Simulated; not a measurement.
# Scatterers in a linear Se chain, part 5 of 5

Wanted: T(E), conductance and thermopower of the chain with each of a few defects.

DFT LDA, plane waves, PAW; relaxation of a chain's period (the session's first sound run).

So far, transmission at the energy nearest the Fermi level, one spin: step 4 (the open system, 14 atoms, defect one atom moved sideways …) 2.97; step 7 (16 atoms, defect HH set into the chain) 0.868; step 10 (linear Se chain, one Se replaced by Si, defect one Se replaced …) 0.718.

**12. A varied input: output.transmission.temperature = 600.0**

This step: DFT LDA, plane waves, PAW; transmission of a junction in a chain; changed: output.transmission.temperature = 600.0.

System of this step: linear Se chain, one atom moved sideways, not relaxed. The cell holds 14 atoms: 14 Se. Cell: a = 7.500 Å, b = 7.500 Å, c = 32.700 Å, α = 90.0°, β = 90.0°, γ = 90.0°. Regions: held atoms, 8 atoms (8 Se); free atoms, 6 atoms (6 Se). Vacuum lies along a and b. The structure's axis is c.

The atoms of the transmission run (one atom moved sideways, not relaxed) are kept and the input is varied, to see whether the result depends on it. The ELF is not written this time.

input.yaml

```yaml
crystal:
  lattice:
    - [7.5, 0.0, 0.0]
    - [0.0, 7.5, 0.0]
    - [0.0, 0.0, 32.7001899415]
  atoms:
    - { symbol: Se, position: [0.5, 0.5, 0.0] }
    - { symbol: Se, position: [0.5, 0.5, 0.071428571] }
    - { symbol: Se, position: [0.5, 0.5, 0.142857143] }
    - { symbol: Se, position: [0.5, 0.5, 0.214285714] }
    - { symbol: Se, position: [0.5, 0.5, 0.285714286] }
    - { symbol: Se, position: [0.5, 0.5, 0.357142857] }
    - { symbol: Se, position: [0.5, 0.5, 0.428571429] }
    - { symbol: Se, position: [0.553333333, 0.5, 0.5] }
    - { symbol: Se, position: [0.5, 0.5, 0.571428571] }
    - { symbol: Se, position: [0.5, 0.5, 0.642857143] }
    - { symbol: Se, position: [0.5, 0.5, 0.714285714] }
    - { symbol: Se, position: [0.5, 0.5, 0.785714286] }
    - { symbol: Se, position: [0.5, 0.5, 0.857142857] }
    - { symbol: Se, position: [0.5, 0.5, 0.928571429] }
kpoints:
  mp_grid: { grid: [1, 1, 4] }
scf:
  occupations: { method: fermi_dirac, width: 0.05 }
hamiltonian:
  xc: lda
output:
  transmission:
    e_range: [-2, 2]
    de: 0.035
    kmesh: [1, 1]
    reduced_basis: true
    leads: [[13, 0]]
    temperature: 600.0
  dos: { projected: true, e_range: [-4, 3] }
  write_potential: true
  write_density: true
  volumetric_format: npy
```

On the command line:

```sh
> dft run input.yaml --threads 4 --pin off --max-ram 8192MiB --backend cpu --events-out ev --progress --plain --runs-dir out
```

Numbers of over 12 decimals in the logs are rounded to 6 here.

The log of the run:

```text
[...]
Crystal: 14 atoms, lattice volume = 1839.386 Å³
Basis set: ecut = 420 eV, 35973 PW (Γ)
Bands: 135, of which v1, the nominal top of the filled ones, is band 112 counted from 1 (111 counted from 0)
Symmetry: 4 space group operations
[...]
k-points: 3 of 4
[...]
SCF iter   1: F=—  HF=-75354.011855 eV  |F-HF|=—  |Δ(HF+E_count)|=         —  Δρ=3.91e-3  dr2=3.53e-1  ethr=1.77e-3  ⟨swp⟩=6.0  Hψ=1563  notcnv=0  defer=7
[...]
SCF iter   7: F=-75353.910612 eV  HF=-75353.910612 eV  |F-HF|=4.72e-8  |Δ(HF+E_count)|=   1.42e-7  Δρ=1.39e-6  dr2=6.09e-8  ethr=4.46e-11  ⟨swp⟩=11.7  Hψ=1407  notcnv=0
SCF 1 converged in 7 iterations: F = -75353.910612 eV  dr2 = 6.09e-8
[...]
transmission: 41 of 246 steps passed
transmission: 82 of 246 steps passed
[...]
transmission: 246 of 246 steps passed
[...]
SCF converged after 7 iterations
Free energy (F): -75353.910612 eV
[...]
Internal energy: -75353.813552 eV  (E = F + TS)
E sigma→0 (E₀):  -75353.862082 eV
Entropy (-TS):   -0.097060 eV (-6.933 meV/atom)
Fermi energy:    -3.070773 eV
[...]
--- Band table (eV) ---
  k-point 0: bands = [... 108 lower, -3.9679, -3.3872, -3.3851, -3.3704, -3.3505, -2.5694, -2.4876, -2.4859, ... 19 higher]
  k-point 1: bands = [... 108 lower, -3.6388, -3.6232, -3.4175, -3.1350, -3.0576, -2.7478, -2.6786, -2.3502, ... 19 higher]
  k-point 2: bands = [... 108 lower, -3.8743, -3.8605, -3.0429, -2.9818, -2.9043, -2.8955, -2.5883, -2.5790, ... 19 higher]
--- Transmission ---
  basis      : 497 plane waves across, 41 finite elements along
  points     : 1, standing for a mesh of 1 x 1
[...]
filled         : 12.1 meV over the level at which it is neutral
    channels       : 3.000000e0 a spin
[...]
junction   : crystal 0 to crystal 0, 0.47 to 30.83 Å
    transmission   : 2.972340e0 a spin
[...]
conductance    : 4.0926e14 S/m² at 600 K (4.0926e14 on every other energy)
[...]
resistance     : 2.3494e-5 Ω µm² beyond half of each lead's own
```

The job ended after 43 s (4 threads of Arm Neoverse V1, shared host; peak memory 2.8 GiB).

Numbers from this step:

* energy at zero smearing: -75353.8621 eV
* transmission at the energy nearest the Fermi level, one spin: 2.972
* step of the lead's Hamiltonian: 3.4 meV
* conductance of the junction: 2.971 G₀

Table of transmission, one spin by energy, zero at the Fermi level:

```csv
energy (eV),"transmission, one spin"
-2.000,2.98
-1.790,2.99
-1.615,3.00
-1.405,3.00
-1.195,2.98
-0.985,2.99
-0.810,2.99
-0.600,2.98
-0.390,2.98
-0.215,2.98
-0.005,2.97
0.205,2.96
0.415,2.92
0.590,2.85
0.800,2.70
1.010,0.946
1.185,0.984
1.395,0.988
1.605,0.990
1.815,0.990
```

Open channels of the lead, one spin against energy, zero at the Fermi level:

```csv
energy (eV),"open channels of the lead, one spin"
-2.00,3
-1.90,3
-1.79,3
-1.69,3
-1.58,3
-1.48,3
-1.37,3
-1.23,3
-1.12,3
-1.02,3
-0.92,3
-0.81,3
-0.70,3
-0.60,3
-0.49,3
-0.39,3
-0.28,3
-0.18,3
-0.07,3
-0.01,3
0.07,3
0.17,3
0.28,3
0.38,3
0.48,3
0.59,3
0.69,3
0.80,3
0.91,3
1.01,1
1.11,1
1.22,1
1.36,1
1.47,1
1.57,1
1.68,1
1.78,1
1.89,1
1.99,1
```

It took 43 s against 48 s for the run it varies, and the conductance is 2.97 G₀ against 2.97 G₀.

The transmission at the energy nearest the Fermi level, one spin, channels at the energy nearest the Fermi level, one spin, step of the lead's Hamiltonian and conductance of the junction stay within 0.2 % plus 0.001 of the run it varies.

**13. Results**

```
conductance of the perfect wire                   : 3.00 G₀
conductance, one atom moved sideways, not relaxed : 2.97 G₀
thermopower, one atom moved sideways, not relaxed : 0.105 μV/K
conductance, HH set into the chain                : 0.867 G₀
thermopower, HH set into the chain                : 0.0171 μV/K
conductance, one Se replaced by Si                : 0.718 G₀
thermopower, one Se replaced by Si                : -1.28 μV/K
```

The lowest conductance comes with one Se replaced by Si (0.718 G₀) and the highest with one atom moved sideways, not relaxed (2.97 G₀). With one atom moved sideways, not relaxed, 99 % of the conductance of that run's own lead (3.00 G₀) is left, so it scatters little at the Fermi level. With HH set into the chain, 29 % of the conductance of that run's own lead (3.00 G₀) is left. With one Se replaced by Si, 24 % of the conductance of that run's own lead (3.00 G₀) is left, so it blocks most of the current. Transport is coherent and elastic here: the atoms are frozen, so scattering by vibrations plays no part. The free region is short: held atoms still bear up to 0.6 eV/Å after a relaxation, and in that cell it isn't centred on the defect. In 1 run the program finds the step of the lead's Hamiltonian too large, so longer leads may change the transmission. The lead's cell of one atom keeps the chain straight and evenly spaced; a zigzag or dimerised form may lie lower.

[Logs are printed without paths, hosts, clocks, repeated set-up lines and the standing remarks that a program may print on its own settings, such as how far it seeks lower states.]

[Hosts, paths, dates, database ids (printed as entryN), source tags and the programs' standing remarks are cut or masked in the printed files.]
